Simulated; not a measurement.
# ZrN/GaN/HfB2: conductance against the thickness of the layer, part 3 of 6

Wanted: T(E), the conductance and its decay constant for ZrN/GaN/HfB2. The lower electrode is ZrN rock salt(111), the upper one HfB2 AlB2(0001); the barrier is GaN wurtzite(0001) (whole bilayers). In the first transport cell, after relaxation, the nearest pair of electrode and barrier is Zr–N at 2.49 Å, at a slant, at the lower face and Hf–Ga at 2.96 Å, at a slant, at the upper one. All share a net of side 3.236 Å, which strains the lower electrode by -0.5 %, the upper one by +2.7 % and the barrier by +0.5 %, against typed lattice constants near PBE's. The first steps treat the bulk electrodes alone.

PBE DFT, plane waves, PAW files (the session's first sound run).

So far. Step 4 (Relaxation): The largest force component on a free atom ends at 0.013 eV/Å. The work functions of the outer faces are 6.07 and 5.87 eV.

## (5) T(E) of the junction

This step: PBE DFT, plane waves, PAW files; ballistic transmission by layer matching between semi-infinite leads.

System of this step: ZrN/GaN/HfB2. The cell holds 45 atoms: 8 Zr, 11 N, 4 Ga, 8 Hf and 14 B. Cell: a = 3.236 Å, b = 3.236 Å, c = 69.122 Å, α = 90.0°, β = 90.0°, γ = 120.0°. Regions: left electrode, 15 atoms (8 Zr and 7 N); barrier, 8 atoms (4 N and 4 Ga); right electrode, 22 atoms (8 Hf and 14 B). Vacuum lies along c.

The relaxed core is set between ideal electrode layers (this cell holds 8 atomic planes between the electrodes; where that differs from the relaxed slab, whole periods were copied in or cut out without a new relaxation), which the solver continues as semi-infinite leads. A wide energy window on a coarse mesh (12×12) shows where the Fermi level lies against the barrier's bands; the projected density of states shows how far the metals' states reach in.

input.yaml

```yaml
crystal:
  lattice:
    - [3.236, 0.0, 0.0]
    - [-1.618, 2.8024582066, 0.0]
    - [0.0, 0.0, 69.1216980951]
  atoms:
    - { symbol: Zr, position: [0.33333333, 0.66666667, 0.1012706602] }
    - { symbol: "N", position: [0.66666667, 0.33333333, 0.12052208] }
    - { symbol: Zr, position: [0.0, 0.0, 0.1397734999] }
    - { symbol: "N", position: [0.33333333, 0.66666667, 0.1590249197] }
    - { symbol: Zr, position: [0.66666667, 0.33333333, 0.1782763396] }
    - { symbol: "N", position: [0.0, 0.0, 0.1975277594] }
    - { symbol: Zr, position: [0.33333333, 0.66666667, 0.2167791793] }
    - { symbol: "N", position: [0.66666667, 0.33333333, 0.2360305991] }
    - { symbol: Zr, position: [0.0, 0.0, 0.255282019] }
    - { symbol: "N", position: [0.33333333, 0.66666667, 0.2745334388] }
    - { symbol: Zr, position: [0.66666667, 0.33333333, 0.2937848586] }
    - { symbol: "N", position: [0.0, 0.0, 0.3130362785] }
    - { symbol: Zr, position: [0.33333333, 0.66666667, 0.3322876983] }
    - { symbol: "N", position: [0.66666667, 0.33333333, 0.3515391182] }
    - { symbol: Zr, position: [0.0, 0.0, 0.3689012468] }
    - { symbol: "N", position: [0.33333333, 0.66666667, 0.3926321491] }
    - { symbol: Ga, position: [0.66666667, 0.33333333, 0.4040311445] }
    - { symbol: "N", position: [0.66666667, 0.33333333, 0.4319253964] }
    - { symbol: Ga, position: [0.33333333, 0.66666667, 0.4419826577] }
    - { symbol: "N", position: [0.33333333, 0.66666667, 0.4699597099] }
    - { symbol: Ga, position: [0.66666667, 0.33333333, 0.4799936732] }
    - { symbol: "N", position: [0.66666667, 0.33333333, 0.5079222355] }
    - { symbol: Ga, position: [0.33333333, 0.66666667, 0.5186648428] }
    - { symbol: Hf, position: [0.66666667, 0.33333333, 0.5518609239] }
    - { symbol: B, position: [0.0, 0.0, 0.5757819989] }
    - { symbol: B, position: [0.33333333, 0.66666667, 0.5757819989] }
    - { symbol: Hf, position: [0.66666667, 0.33333333, 0.600624102] }
    - { symbol: B, position: [0.0, 0.0, 0.6254662052] }
    - { symbol: B, position: [0.33333333, 0.66666667, 0.6254662052] }
    - { symbol: Hf, position: [0.66666667, 0.33333333, 0.6503083083] }
    - { symbol: B, position: [0.0, 0.0, 0.6751504115] }
    - { symbol: B, position: [0.33333333, 0.66666667, 0.6751504115] }
    - { symbol: Hf, position: [0.66666667, 0.33333333, 0.6999925146] }
    - { symbol: B, position: [0.0, 0.0, 0.7248346178] }
    - { symbol: B, position: [0.33333333, 0.66666667, 0.7248346178] }
    - { symbol: Hf, position: [0.66666667, 0.33333333, 0.7496767209] }
    - { symbol: B, position: [0.0, 0.0, 0.7745188241] }
    - { symbol: B, position: [0.33333333, 0.66666667, 0.7745188241] }
    - { symbol: Hf, position: [0.66666667, 0.33333333, 0.7993609272] }
    - { symbol: B, position: [0.0, 0.0, 0.8242030304] }
    - { symbol: B, position: [0.33333333, 0.66666667, 0.8242030304] }
    - { symbol: Hf, position: [0.66666667, 0.33333333, 0.8490451335] }
    - { symbol: B, position: [0.0, 0.0, 0.8738872367] }
    - { symbol: B, position: [0.33333333, 0.66666667, 0.8738872367] }
    - { symbol: Hf, position: [0.66666667, 0.33333333, 0.8987293398] }
kpoints:
  mp_grid: { grid: [12, 12, 1] }
scf:
  occupations: { method: fermi_dirac, width: 0.1 }
  max_iter: 150
hamiltonian:
  xc: pbe
output:
  transmission:
    kmesh: [12, 12]
    e_range: [-2, 3]
    de: 0.1
    leads: [[6, 8], [33, 36]]
  dos: { projected: true, e_range: [-6, 5], de: 0.05 }
  write_potential: true
  write_density: true
  volumetric_format: npy
  elf: true
```

Started as:

```
$ dft run input.yaml --threads 4 --pin off --max-ram 10240MiB --backend cpu --events-out ev --progress --plain --runs-dir out
```

Numbers of over 12 decimals in the logs are rounded to 6 here.

Output:

```text
[...]
Crystal: 45 atoms, lattice volume = 626.848 Å³
Basis set: ecut = 420 eV, 12483 PW (Γ)
Bands: 272, of which v1, the nominal top of the filled ones, is band 227 counted from 1 (226 counted from 0)
Symmetry: 6 space group operations
[...]
k-points: 19 of 144 (time reversal used)
[...]
SCF iter   1: F=—  HF=-180827.058411 eV  |F-HF|=—  |Δ(HF+E_count)|=         —  Δρ=7.19e-3  dr2=2.39e1  ethr=1.77e-3  ⟨swp⟩=6.9  Hψ=21744  notcnv=0  defer=92
[...]
SCF iter  11: F=-180826.764595 eV  HF=-180826.764595 eV  |F-HF|=3.08e-8  |Δ(HF+E_count)|=   2.64e-8  Δρ=1.56e-6  dr2=4.82e-8  ethr=2.21e-11  ⟨swp⟩=16.2  Hψ=21591  notcnv=0
SCF 1 converged in 11 iterations: F = -180826.764595 eV  dr2 = 4.82e-8
[...]
transmission: 117 of 1140 steps passed
transmission: 229 of 1140 steps passed
[...]
transmission: 1140 of 1140 steps passed
WARN: The output density's exchange-correlation potential varies sharply where the density is thin. Do not read a vacuum level from v_tot or v_xc, or from such a field of the output density. On a cell that repeats whose density bears no net charge and no dipole along the vacuum's axis use v_es (v_loc + v_h of the components); under efield.dipole_correction with no amplitude use v_es + v_field, which holds any externa [...]
SCF converged after 11 iterations
Free energy (F): -180826.764595 eV
[...]
Internal energy: -180826.396360 eV  (E = F + TS)
E sigma→0 (E₀):  -180826.580478 eV
Entropy (-TS):   -0.368235 eV (-8.183 meV/atom)
Fermi energy:    13.811457 eV
[...]
--- Band table (eV; the first three rows and the last of 19) ---
  k-point 0: bands = [... 223 lower, 13.7131, 13.7131, 13.7852, 13.7852, 13.8472, 13.9726, 14.0409, 14.0409, ... 41 higher]
  k-point 1: bands = [... 223 lower, 13.6616, 13.7774, 13.8862, 13.9245, 13.9616, 14.0156, 14.0541, 14.2028, ... 41 higher]
  k-point 2: bands = [... 223 lower, 13.2263, 13.5555, 13.6259, 13.7141, 13.8602, 14.1410, 14.1439, 14.3236, ... 41 higher]
  k-point 18: bands = [... 223 lower, 14.0045, 14.0045, 14.1146, 14.3285, 14.3510, 14.5661, 14.5817, 14.6356, ... 41 higher]
--- Transmission ---
  basis      : 85 plane waves across, 60 finite elements along
  points     : 19, standing for a mesh of 12 x 12
  energies   : 51 from -2.000000 to 3.000000 eV about the Fermi level, 0.100000 eV apart; the leads are filled to 0.000000 eV, and channels, transmission and decay are at 0.000000 eV
  crystal 0  : Zr1N1, at the sites [6, 8], period 2.6614 Å, over 18.63 Å; its Hamiltonian steps by up to 25.7 meV: too much for a lead, lay more layers or, if its atoms are ordered, name the step of that order
    offset         : up to 0.0000 Å between an atom of the period and one for which it stands
    channels       : 1.375000e0 a spin
    conductance    : none, the energies end too early or step too widely for 300 K: set another output.transmission.e_range or a lower de, or, where they end at an eighth of basis.ecutwfc, a higher one
    slowest decay  : 0.3298 /Å at (0.3333, 0.3333)
  crystal 1  : B2Hf1, at the sites [33, 36], period 3.4343 Å, over 24.04 Å; its Hamiltonian steps by up to 37.7 meV: too much for a lead, lay more layers or, if its atoms are ordered, name the step of that order
[...]
channels       : 3.541667e-1 a spin
[...]
slowest decay  : 0.0873 /Å at (0.2500, 0.1667)
  junction   : crystal 0 to crystal 1, 17.49 to 49.94 Å
    transmission   : 1.911094e-2 a spin
[...]
```

Run time: 6.5 min. Hardware: 4 threads of Arm Neoverse V1, shared host; peak memory 5.7 GiB.

The column dr2 measures how far the density is from self-consistency, as an energy; F and HF (Harris–Foulkes) agree once it is small.

This step gave:

* free energy: -180826.7646 eV
* Fermi energy: 13.81 eV
* level to which the leads are filled: 0 eV from the Fermi level
* transmission at the Fermi level (a spin, zone mean): 0.01911
* channels of the lower lead: 1.375
* channels of the upper lead: 0.3542
* potential step in the lower lead: 25.7 meV
* potential step in the upper lead: 37.7 meV

One spin. The transmission, zone mean by energy, zero at the Fermi level:

energy (eV), transmission, zone mean and a bar:
```
    -2.00      0.002 
    -1.80      0.001 
    -1.70      0.001 
    -1.50      0.003 
    -1.30      0.001 
    -1.10      0.001 
    -1.00      0.001 
    -0.80      0.000 
    -0.60      0.001 
    -0.40      0.001 
    -0.30      0.024 ##
    -0.10      0.013 #
     0.00      0.019 ##
     0.10      0.011 #
     0.20      0.032 ###
     0.40      0.003 
     0.60      0.009 #
     0.80      0.023 ##
     0.90      0.013 #
     1.10      0.019 ##
     1.30      0.091 ########
     1.40      0.106 #########
     1.60      0.053 ####
     1.80      0.098 ########
     2.00      0.117 ##########
     2.10      0.126 ##########
     2.20      0.159 #############
     2.30      0.125 ##########
     2.50      0.194 ################
     2.60      0.285 ########################
     2.70      0.238 ####################
     2.80      0.330 ###########################
     2.90      0.361 ##############################
     3.00      0.178 ###############
```

One spin. Open channels, zone mean against energy, zero at the Fermi level:

| energy (eV) | lower lead | upper lead |
| --- | --- | --- |
| -2.00 | 0.396 | 0.812 |
| -1.90 | 0.396 | 0.896 |
| -1.70 | 0.438 | 0.854 |
| -1.60 | 0.521 | 0.854 |
| -1.50 | 0.646 | 0.604 |
| -1.30 | 0.729 | 0.632 |
| -1.20 | 0.729 | 0.632 |
| -1.10 | 0.729 | 0.632 |
| -0.90 | 0.812 | 0.632 |
| -0.80 | 0.812 | 0.465 |
| -0.60 | 1.02 | 0.215 |
| -0.50 | 1.10 | 0.174 |
| -0.40 | 1.19 | 0.215 |
| -0.20 | 1.29 | 0.257 |
| -0.10 | 1.33 | 0.354 |
| 0.00 | 1.38 | 0.354 |
| 0.20 | 1.38 | 0.354 |
| 0.30 | 1.5 | 0.521 |
| 0.40 | 1.54 | 0.521 |
| 0.60 | 1.62 | 0.854 |
| 0.70 | 1.62 | 0.812 |
| 0.80 | 1.62 | 0.812 |
| 1.00 | 1.83 | 1.03 |
| 1.10 | 1.79 | 1.08 |
| 1.20 | 1.71 | 1.12 |
| 1.40 | 1.88 | 1.41 |
| 1.50 | 1.88 | 1.53 |
| 1.60 | 1.81 | 1.78 |
| 1.80 | 1.85 | 1.73 |
| 1.90 | 1.89 | 1.73 |
| 2.10 | 2.18 | 1.77 |
| 2.20 | 2.31 | 1.67 |
| 2.30 | 2.35 | 1.83 |
| 2.50 | 2.64 | 1.83 |
| 2.60 | 2.64 | 1.79 |
| 2.70 | 2.64 | 1.94 |
| 2.90 | 2.94 | 1.99 |
| 3.00 | 2.99 | 1.82 |

Transmission over k1 and k2. At 0.0000 eV from the Fermi level; zeros and values more than six decades under the largest are shown at that floor.

log10 of the mean of each cell; the least values stand at a floor. Values, 12 rows by 12 columns:
```
-6.4 -6.4 -6.4 -6.4 -6.4 -6.4 -6.4 -6.4 -6.4 -6.4 -6.4 -6.4
-4.7 -6.4 -6.4 -6.4 -3.6 -6.4 -6.4 -6.4 -4.7 -6.4 -6.4 -6.4
-6.4 -6.4 -6.4 -6.4 -6.4 -6.4 -6.4 -6.4 -6.4 -6.4 -6.4 -6.4
-4.7 -6.4 -3.6 -6.4 -6.4 -2.3 -6.4 -6.4 -3.6 -6.4 -4.7 -6.4
-6.4 -6.4 -6.4 -6.4 -2.3 -0.4 -0.4 -2.3 -6.4 -6.4 -6.4 -6.4
-6.4 -6.4 -6.4 -6.4 -6.4 -0.4 -0.7 -0.4 -6.4 -6.4 -6.4 -6.4
-6.4 -6.4 -6.4 -6.4 -6.4 -2.3 -0.4 -0.4 -2.3 -6.4 -6.4 -6.4
-4.7 -6.4 -4.7 -6.4 -3.6 -6.4 -6.4 -2.3 -6.4 -6.4 -3.6 -6.4
-6.4 -6.4 -6.4 -6.4 -6.4 -6.4 -6.4 -6.4 -6.4 -6.4 -6.4 -6.4
-4.7 -6.4 -6.4 -6.4 -4.7 -6.4 -6.4 -6.4 -3.6 -6.4 -6.4 -6.4
-6.4 -6.4 -6.4 -6.4 -6.4 -6.4 -6.4 -6.4 -6.4 -6.4 -6.4 -6.4
-6.4 -6.4 -4.7 -6.4 -4.7 -6.4 -6.4 -6.4 -4.7 -6.4 -4.7 -6.4
```
Columns: k1 (b1) from -0.5 to 0.417; rows upwards: k2 (b2) from -0.5 to 0.417.

Open channels of the lower lead over k1 and k2. At 0.0000 eV from the Fermi level.

Ten even steps from '_' (0.00) to '@' (3.00):
```
------****--------------
--------**----------__--
****----****----****----
--******--**--******----
------****@@@@****------
----------@@@@@@--------
--------****@@@@****----
------******--**--******
**----****----****----**
----__----------**------
----------------****----
------**----------**----
```
Columns: k1 (b1) from -0.5 to 0.417; rows upwards: k2 (b2) from -0.5 to 0.417.

Open channels of the upper lead over k1 and k2. At 0.0000 eV from the Fermi level.

Ten even steps from '_' (0.00) to '@' (3.00):
```
________________--____--
--______**______--______
________________________
--__**____**____**__----
________**----**________
__________--@@--________
__________**----**______
------__**____**____**__
________________________
--______--______**______
__--____--______________
____--__--______--__--__
```
Columns: k1 (b1) from -0.5 to 0.417; rows upwards: k2 (b2) from -0.5 to 0.417.

Projected DOS an atom over height of the atomic layer and energy from the Fermi level. Layers: Zr N Zr N Zr N Zr N Zr N Zr N Zr N Zr N Ga N Ga N Ga N Ga Hf B2 Hf B2 Hf B2 Hf B2 Hf B2 Hf B2 Hf B2 Hf; projections on atoms miss part of the total, and the computed bands can run out at the top of the range; a column is the mean of 3 neighbouring layers, the last of those left over.

Ten even steps from '_' (0.01 states/eV) to '@' (1.98 states/eV), each cell a mean:
```
..________________________
::::==::--........::..::..
--::==::==........::..::::
**--**--==........::..::::
**--++--**::..::..::..::--
==::--::==........::..::==
==..::..--..__....::..::--
--..::..::..__::..::..::--
::..::..::..______..__....
--......::______________--
--......::______________==
::__..__..____..________..
::______..____::....__..::
..______..____::......::::
______________--..::..::..
____________..::::::::::::
__________..::::--------::
..::..::..::--::::::::::..
--==--==::==--::::..::....
**%%##@@==--::............
**##++**##--..............
::::::::==--..__..__..____
```
Columns: height of the atomic layer (Å) from 8.33 to 61.3 (not evenly spaced); rows upwards: energy from the Fermi level (eV) from -6 to 5.

ELF in the ca plane at fractional y = 0.333, with atoms of N and Zr and Ga and Hf within 0.2 Å of it. It is the smooth field of the valence electrons, not physical close to the nuclei.

Values, 5 rows by 16 columns, each cell a mean:
```
0.65 0.65 0.13 0.22 0.17 0.53 0.71 0.26 0.31 0.58 0.28 0.28 0.60 0.31 0.34 0.40
0.60 0.60 0.13 0.15 0.07 0.59 0.49 0.29 0.51 0.81 0.23 0.27 0.82 0.47 0.15 0.64
0.66 0.66 0.13 0.23 0.16 0.53 0.71 0.26 0.32 0.60 0.28 0.27 0.62 0.31 0.33 0.42
0.23 0.26 0.22 0.53 0.28 0.17 0.28 0.30 0.33 0.23 0.63 0.60 0.21 0.44 0.73 0.33
0.21 0.24 0.22 0.54 0.28 0.15 0.26 0.30 0.34 0.23 0.65 0.61 0.20 0.45 0.74 0.34
```
Columns run along c (16.0 Å, from fractional 0.42 to 0.65 of the cell), rows up along a (3.2 Å). Atoms in or near the plane, at fractional coordinates: N at (0.43, 0.67), Ga at (0.48, 0.67), N at (0.51, 0.67), Hf at (0.55, 0.67), Hf at (0.60, 0.67), Hf at (0.65, 0.67).

Valence density in the ca plane at fractional y = 0.333, with atoms of N and Zr and Ga and Hf within 0.2 Å of it. It is the smooth field of the valence electrons, not physical close to the nuclei.

Ten steps, logarithmic in the rise over the least value, from '0' (0 e/Å³) to '9' (31 e/Å³), each cell a mean:
```
12221000011221112221000245421111135421111124
23442100014773234431001478741001368852000258
24553100015995235542001589851001489962000269
23442100013763224431001478741001368752000257
11221000011221012221000134321111134421111124
00111100011100000111000011111111111111111111
00011100111100000011100000011221100011222110
00111000011100000111000011111111111111111111
```
Columns run along c (16.0 Å, from fractional 0.42 to 0.65 of the cell), rows up along a (3.2 Å). Atoms in or near the plane, at fractional coordinates: N at (0.43, 0.67), Ga at (0.48, 0.67), N at (0.51, 0.67), Hf at (0.55, 0.67), Hf at (0.60, 0.67), Hf at (0.65, 0.67).

Electrostatic potential energy in the ca plane at fractional y = 0.333, with atoms of N and Zr and Ga and Hf within 0.2 Å of it. With pseudopotentials it is smooth inside the atoms' cores, unlike the true potential.

Ten even steps from '0' (-28 eV) to '9' (15 eV), each cell a mean:
```
99998656899889999853358999863347899974236899
99985444683027998510015899720004899840002699
99974444571005998401104899610103799730101589
99985444684138998610016899730014899851002699
99998666899889999864458999864357999975346899
89999999999988899998899989998889988998889998
89999999999987789999999888999999988999999988
89999999999988899988889989998889988998888998
```
Columns run along c (16.0 Å, from fractional 0.45 to 0.68 of the cell; values clipped at the 3rd and 97th percentile), rows up along a (3.2 Å). Atoms in or near the plane, at fractional coordinates: Ga at (0.48, 0.67), N at (0.51, 0.67), Hf at (0.55, 0.67), Hf at (0.60, 0.67), Hf at (0.65, 0.67).

At the Fermi level the transmission is 0.019, as a zone mean for one spin on this coarse mesh. At the Fermi level the layers of this cell's barrier hold from 0.0057 to 0.13 states an eV and atom. In the worse lead the potential repeats within 38 meV, which the program flags as too much for a lead, so G carries that doubt.

(Part 3 of 6 ends here.)

[Logs are printed without paths, hosts, clocks, repeated set-up lines and the standing remarks that a program may print on its own settings, such as how far it seeks lower states.]

[Hosts, paths, dates, database ids (printed as entryN), source tags and the programs' standing remarks are cut or masked in the printed files.]
